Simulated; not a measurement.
# Barriers and T(E) in SiC/TaN, part 3 of 5

Is SiC/TaN a contact for electrons or for holes? The semiconductor is SiC zinc blende(111), undoped, with its far face capped by hydrogen, and the metal is TaN rock salt(111), with SiC wurtzite(0001) between them (whole bilayers). After relaxation the nearest pair at the metal is N–Si at 1.77 Å, along the normal. The common net has a side of 3.097 Å, which strains the semiconductor by +0.0 %, the layer between by +0.2 % and the metal by -0.9 %, against typed lattice constants near PBE's. The first steps treat the bulk crystals alone.

PBE DFT, plane waves, PAW files (the session's first sound run).

So far. Step 4 (Relaxation): The largest force component on a free atom ends at 0.012 eV/Å. The work functions of the outer faces are 2.36 and 5.54 eV.

### Step 5. The contact's transmission, atomic planes in the barrier 8, gap between the electrodes 11.9 Å

This step: PBE DFT, plane waves, PAW files; ballistic transmission by layer matching between semi-infinite leads.

System of this step: SiC/TaN. The cell holds 37 atoms: 11 C, 11 Si, 7 N, 7 Ta and 1 H. Cell: a = 3.097 Å, b = 3.097 Å, c = 59.471 Å, α = 90.0°, β = 90.0°, γ = 120.0°. Regions: left electrode, 14 atoms (7 C and 7 Si); barrier, 8 atoms (4 C and 4 Si); right electrode, 14 atoms (7 N and 7 Ta). Vacuum lies along c.

The semiconductor is one lead and the metal the other. The lead's open channels mark its band edges against the Fermi level.

Input file input.yaml:

```yaml
crystal:
  lattice:
    - [3.097, 0.0, 0.0]
    - [-1.5485, 2.6820806755, 0.0]
    - [0.0, 0.0, 59.4707620985]
  atoms:
    - { symbol: C, position: [0.66666667, 0.33333333, 0.1362013822] }
    - { symbol: Si, position: [0.0, 0.0, 0.1468302915] }
    - { symbol: C, position: [0.0, 0.0, 0.1787209724] }
    - { symbol: Si, position: [0.33333333, 0.66666667, 0.1893498817] }
    - { symbol: C, position: [0.33333333, 0.66666667, 0.2212405625] }
    - { symbol: Si, position: [0.66666667, 0.33333333, 0.2318694718] }
    - { symbol: C, position: [0.66666667, 0.33333333, 0.2637601527] }
    - { symbol: Si, position: [0.0, 0.0, 0.274389062] }
    - { symbol: C, position: [0.0, 0.0, 0.3062797429] }
    - { symbol: Si, position: [0.33333333, 0.66666667, 0.3169086521] }
    - { symbol: C, position: [0.33333333, 0.66666667, 0.348799333] }
    - { symbol: Si, position: [0.66666667, 0.33333333, 0.3594282423] }
    - { symbol: C, position: [0.66666667, 0.33333333, 0.3913278778] }
    - { symbol: Si, position: [0.0, 0.0, 0.4019074678] }
    - { symbol: C, position: [0.0, 0.0, 0.4338246707] }
    - { symbol: Si, position: [0.33333333, 0.66666667, 0.4444743071] }
    - { symbol: C, position: [0.33333333, 0.66666667, 0.4764884595] }
    - { symbol: Si, position: [0.0, 0.0, 0.4871160482] }
    - { symbol: C, position: [0.0, 0.0, 0.5191295739] }
    - { symbol: Si, position: [0.33333333, 0.66666667, 0.5297877707] }
    - { symbol: C, position: [0.33333333, 0.66666667, 0.5618261769] }
    - { symbol: Si, position: [0.0, 0.0, 0.5722701998] }
    - { symbol: "N", position: [0.0, 0.0, 0.6019682065] }
    - { symbol: Ta, position: [0.33333333, 0.66666667, 0.6221494595] }
    - { symbol: "N", position: [0.66666667, 0.33333333, 0.6438930265] }
    - { symbol: Ta, position: [0.0, 0.0, 0.6655659424] }
    - { symbol: "N", position: [0.33333333, 0.66666667, 0.6872388584] }
    - { symbol: Ta, position: [0.66666667, 0.33333333, 0.7089117743] }
    - { symbol: "N", position: [0.0, 0.0, 0.7305846902] }
    - { symbol: Ta, position: [0.33333333, 0.66666667, 0.7522576062] }
    - { symbol: "N", position: [0.66666667, 0.33333333, 0.7739305221] }
    - { symbol: Ta, position: [0.0, 0.0, 0.795603438] }
    - { symbol: "N", position: [0.33333333, 0.66666667, 0.817276354] }
    - { symbol: Ta, position: [0.66666667, 0.33333333, 0.8389492699] }
    - { symbol: "N", position: [0.0, 0.0, 0.8606221858] }
    - { symbol: Ta, position: [0.33333333, 0.66666667, 0.8822951018] }
    - { symbol: H, position: [0.66666667, 0.33333333, 0.1177048982] }
kpoints:
  mp_grid: { grid: [12, 12, 1] }
scf:
  occupations: { method: fermi_dirac, width: 0.1 }
  max_iter: 150
hamiltonian:
  xc: pbe
efield:
  axis: 3
  dipole_correction: true
output:
  transmission:
    kmesh: [18, 18]
    e_range: [-2.5, 2.5]
    de: 0.05
    leads: [[5, 7], [29, 31]]
  dos: { projected: true, e_range: [-6, 5], de: 0.05 }
  write_potential: true
  write_density: true
  volumetric_format: npy
  elf: true
```

Run with:

```
$ dft run input.yaml --threads 4 --pin off --max-ram 10240MiB --backend cpu --events-out ev --progress --plain --runs-dir out
```

Numbers of over 12 decimals in the logs are rounded to 6 here.

What it wrote:

```text
[...]
Crystal: 37 atoms, lattice volume = 493.988 Å³
Basis set: ecut = 420 eV, 9619 PW (Γ)
Bands: 145, of which v1, the nominal top of the filled ones, is band 108 counted from 1 (107 counted from 0)
Symmetry: 6 space group operations
[...]
k-points: 19 of 144 (time reversal used)
[...]
SCF iter   1: F=—  HF=-81999.438362 eV  |F-HF|=—  |Δ(HF+E_count)|=         —  Δρ=8.14e-3  dr2=1.64e1  ethr=1.77e-3  p=-0.107 e·Å  D=-3.93e-2 V/Å  ΔV_dip=2.34 eV  dr2_dipole=3.14e-1  V_vac-E_F(+/−)=5.50/3.18 eV  ⟨swp⟩=8.6  Hψ=14671  notcnv=0  defer=126
[...]
SCF iter  19: F=-81999.174647 eV  HF=-81999.174647 eV  |F-HF|=1.28e-7  |Δ(HF+E_count)|=   2.39e-9  Δρ=1.33e-6  dr2=7.13e-8  ethr=4.65e-11  p=-0.099 e·Å  D=-3.62e-2 V/Å  ΔV_dip=2.15 eV  dr2_dipole=6.70e-8  V_vac-E_F(+/−)=4.97/2.83 eV  ⟨swp⟩=17.5  Hψ=9354  notcnv=0
WARN: efield: at this solve's end the planar-averaged density reaches 1.27e-3 e/Å³ inside the ramp window [0.9332, 0.0668] (bound 1e-5 e/Å³); the window's nearer edge stands 3.03 Å from this solve's nearest atom along the axis. Its work functions, free energy, forces, stress, dipole, levels and responses can be off, and this figure does not tell by how much. The cell may have no vacuum along `efield.axis`. A short vacuum, a low `basis.ecutwfc` or `basis.ecutrho_ratio` and negative occupations (`scf.occupations.method`) can put density there. See the manual's quickstart, § The vacuum guard
SCF 1 converged in 19 iterations: F = -81999.174647 eV  dr2 = 7.13e-8
[...]
transmission: 199 of 1961 steps passed
transmission: 395 of 1961 steps passed
[...]
transmission: 1961 of 1961 steps passed
WARN: The output density's exchange-correlation potential varies sharply where the density is thin. Do not read a vacuum level from v_tot or v_xc, or from such a field of the output density. On a cell that repeats whose density bears no net charge and no dipole along the vacuum's axis use v_es (v_loc + v_h of the components); under efield.dipole_correction with no amplitude use v_es + v_field, which holds any externa [...]
SCF converged after 19 iterations
Free energy (F): -81999.174647 eV
[...]
Internal energy: -81998.953575 eV  (E = F + TS)
E sigma→0 (E₀):  -81999.064111 eV
Entropy (-TS):   -0.221072 eV (-5.975 meV/atom)
Fermi energy:    10.711417 eV
Dipole field:    D = -0.035973 V/Å  (p = -0.098204 e·Å, saw-weighted, corrected)
Work function:   Φ+ = 4.9582 eV (in doubt: plateau slope 1.4e-1 eV/Å)   Φ− = 2.8368 eV
[...]
Vacuum region:   at the solve's end the planar-averaged density reaches 1.27e-3 e/Å³ inside the ramp window [0.9332, 0.0668] (bound 1e-5 e/Å³)
[...]
--- Band table (eV; the first three rows and the last of 19) ---
  k-point 0: bands = [... 104 lower, 9.3804, 9.3804, 9.4328, 9.6788, 9.9924, 9.9924, 10.1942, 10.7288, ... 33 higher]
  k-point 1: bands = [... 104 lower, 9.3281, 9.6105, 9.6502, 9.7419, 10.0437, 10.2098, 10.4024, 10.6126, ... 33 higher]
  k-point 2: bands = [... 104 lower, 9.6796, 9.6821, 10.0089, 10.1011, 10.2898, 10.6163, 10.7241, 10.9728, ... 33 higher]
  k-point 18: bands = [... 104 lower, 10.2234, 10.4827, 10.6389, 10.8666, 11.3211, 11.3663, 11.4112, 11.9700, ... 33 higher]
--- Transmission ---
  basis      : 73 plane waves across, 53 finite elements along
  points     : 37, standing for a mesh of 18 x 18
  energies   : 101 from -2.500000 to 2.500000 eV about the Fermi level, 0.050000 eV apart; the leads are filled to 0.000000 eV, and channels, transmission and decay are at 0.000000 eV
  crystal 0  : C1Si1, at the sites [5, 7], period 2.5287 Å, over 21.49 Å; its Hamiltonian steps by up to 65.5 meV: too much for a lead, lay more layers or, if its atoms are ordered, name the step of that order
    offset         : up to 0.0000 Å between an atom of the period and one for which it stands
    channels       : 9.259259e-3 a spin
    conductance    : none, the energies end too early or step too widely for 300 K: set another output.transmission.e_range or a lower de, or, where they end at an eighth of basis.ecutwfc, a higher one
    slowest decay  : 0.0639 /Å at (0.4444, 0.0000)
  crystal 1  : Ta1N1, at the sites [29, 31], period 2.5778 Å, over 16.76 Å; its Hamiltonian steps by up to 67.5 meV: too much for a lead, lay more layers or, if its atoms are ordered, name the step of that order
[...]
channels       : 1.740741e0 a spin
[...]
slowest decay  : 0.0284 /Å at (0.3333, 0.3333)
  junction   : crystal 0 to crystal 1, 19.48 to 44.60 Å
    transmission   : 8.505471e-5 a spin
[...]
```

The job ended after 2.8 min (4 threads of Arm Neoverse V2, shared host; peak memory 2.6 GiB).

This run has no spin polarisation although its electron count is odd.

This step gave:

* free energy: -81999.1746 eV
* Fermi energy: 10.71 eV
* level to which the leads are filled: 0 eV from the Fermi level
* transmission at the Fermi level (a spin, zone mean): 8.51e-5
* channels of the lower lead: 0.009259
* channels of the upper lead: 1.741
* potential step in the lower lead: 65.5 meV
* potential step in the upper lead: 67.5 meV

One spin. Transmission, zone mean against energy, zero at the Fermi level:

```csv
energy (eV),"transmission, zone mean"
-2.400,0.0405
-2.200,0.0297
-2.000,0.0211
-1.800,0.0120
-1.600,0.00386
-1.400,0
-1.200,0
-1.000,0
-0.800,0
-0.600,0
-0.400,0
-0.200,0
0.000,8.5e-5
0.200,5.6e-4
0.400,7.4e-4
0.600,0.00108
0.800,1.0e-3
1.000,0.00196
1.200,0.00183
1.400,0.00454
1.600,0.0159
1.800,0.0435
2.000,0.146
2.050,0.153
2.200,0.140
2.300,0.222
2.400,0.184
```

One spin. The open channels, zone mean by energy, zero at the Fermi level:

```csv
energy (eV),lower lead,upper lead
-2.400,0.972,0.880
-2.200,0.676,1.01
-2.000,0.472,1.07
-1.800,0.306,1.15
-1.600,0.157,1.26
-1.400,0,1.39
-1.200,0,1.44
-1.000,0,1.48
-0.800,0,1.59
-0.600,0,1.74
-0.400,0,1.76
-0.200,0,1.83
0.000,0.00926,1.74
0.200,0.0648,1.80
0.400,0.102,1.90
0.600,0.139,1.97
0.800,0.176,2.21
1.000,0.231,2.17
1.200,0.306,2.41
1.400,0.343,2.60
1.600,0.472,2.73
1.800,0.528,2.89
2.000,0.602,2.55
2.200,0.639,2.59
2.400,0.769,2.43
```

Transmission over k1 and k2. At 0.0000 eV from the Fermi level.

Ten even steps from '0' (0.00 × 1e-3) to '9' (9.19 × 1e-3):
```
000000000000000000
000000000000000000
000000000000000000
000000000000000000
000000000000000000
000000000000000000
000000000000000000
000000000000000000
900000000000000000
000000000000000000
000000000000000000
000000000000000000
000000000000000000
000000000000000000
000000000000000000
000000000000000000
000000000000000000
900000000900000000
```
Columns: k1 (b1) from -0.5 to 0.444; rows upwards: k2 (b2) from -0.5 to 0.444.

Projected DOS an atom over height of the atomic layer and energy from the Fermi level. Layers: H C Si C Si C Si C Si C Si C Si C Si C Si C Si C Si C Si N Ta N Ta N Ta N Ta N Ta N Ta N Ta; projections on atoms miss part of the total, and the computed bands can run out at the top of the range; a column is the mean of 3 neighbouring layers, the last of those left over.

Ten even steps from '_' (0.00 states/eV) to '@' (1.82 states/eV), each cell a mean:
```
......__..__....::::--::==
................::::::::++
............::..::::::::==
........::......++--++::==
__________......++--++--%%
__________......**==**==##
________________++--**--@@
________________==::==--%%
________________--..--::++
________________--..::::==
________________::..::..##
________________::..::..%%
________________......__++
__..__..________........++
..::..::....____........--
..--::--::::..::________..
..--::--::--::--..______..
..--::--::--::--..________
..--::--::--::--..________
..--::--::--::--..________
..::..::::::..::..::....__
::....::..::..::::--::--..
```
Columns: height of the atomic layer (Å) from 7.94 to 52.5 (not evenly spaced); rows upwards: energy from the Fermi level (eV) from -6 to 5.

Valence density in the ca plane at fractional y = 0.333, with atoms of C and Si and N and Ta and H within 0.2 Å of it. It is the smooth field of the valence electrons, not physical close to the nuclei.

Ten even steps from '0' (0.0 e/Å³) to '9' (1.8 e/Å³), each cell a mean:
```
00000000000000000001134421001111000122211234
00000000000000000014579841000000000111113479
00000000000000000028999841000000000110013699
00000000000000000013468731000000000111112468
00000000000000000000124421001111000122211134
00000000000000000000011211112332111122110012
00000000000000000000001111112443111222100001
00000000000000000000012211112332111122110012
```
Columns run along c (16.0 Å, from fractional 0.00 to 0.27 of the cell), rows up along a (3.1 Å). Atoms in or near the plane, at fractional coordinates: C at (0.14, 0.67), Si at (0.23, 0.67), C at (0.26, 0.67), H at (0.12, 0.67).

ELF in the ca plane at fractional y = 0.333, with atoms of C and Si and N and Ta and H within 0.2 Å of it. It is the smooth field of the valence electrons, not physical close to the nuclei.

Values, 5 rows by 16 columns, each cell a mean:
```
0.14 0.28 0.27 0.16 0.36 0.15 0.27 0.27 0.15 0.21 0.32 0.71 0.35 0.22 0.31 0.57
0.04 0.05 0.06 0.03 0.07 0.04 0.05 0.06 0.03 0.12 0.52 0.47 0.53 0.21 0.45 0.42
0.14 0.28 0.26 0.15 0.35 0.15 0.27 0.27 0.14 0.20 0.33 0.70 0.36 0.23 0.32 0.57
0.38 0.72 0.62 0.47 0.81 0.39 0.71 0.62 0.42 0.40 0.25 0.29 0.26 0.30 0.42 0.22
0.39 0.73 0.63 0.48 0.82 0.40 0.72 0.63 0.43 0.40 0.24 0.27 0.27 0.30 0.42 0.21
```
Columns run along c (16.0 Å, from fractional 0.45 to 0.72 of the cell), rows up along a (3.1 Å). Atoms in or near the plane, at fractional coordinates: N at (0.64, 0.67), Ta at (0.71, 0.67).

Electrostatic potential energy in the ca plane at fractional y = 0.333, with atoms of C and Si and N and Ta and H within 0.2 Å of it. With pseudopotentials it is smooth inside the atoms' cores, unlike the true potential.

Ten even steps from '0' (-43 eV) to '9' (15 eV), each cell a mean:
```
99999999999999999999987889999998999975568987
99999999999999999986741379999999999840026731
99999999999999999961410169999999999730005610
99999999999999999987751489999999999851027841
99999999999999999999988889999988899986578988
99999999999999999999998878999877899988899998
99999999999999999999998777898877899989999998
99999999999999999999998888999888899988889998
```
Columns run along c (16.0 Å, from fractional 0.00 to 0.27 of the cell; values clipped at the 3rd and 97th percentile), rows up along a (3.1 Å). Atoms in or near the plane, at fractional coordinates: C at (0.14, 0.67), Si at (0.23, 0.67), C at (0.26, 0.67), H at (0.12, 0.67).

The semiconductor's channels close between -1.45 and -0.05 eV. In the worse lead the potential repeats within 68 meV, which the program flags as too much for a lead, so the metal lead, which has this step, is on the short side. At one or more of this run's solves the program warned of density in the dipole ramp over its bound, where dipole, forces and levels can be off.

(Part 3 of 5 ends here.)

[Logs are printed without paths, hosts, clocks, repeated set-up lines and the standing remarks that a program may print on its own settings, such as how far it seeks lower states.]

[Hosts, paths, dates, database ids (printed as entryN), source tags and the programs' standing remarks are cut or masked in the printed files.]
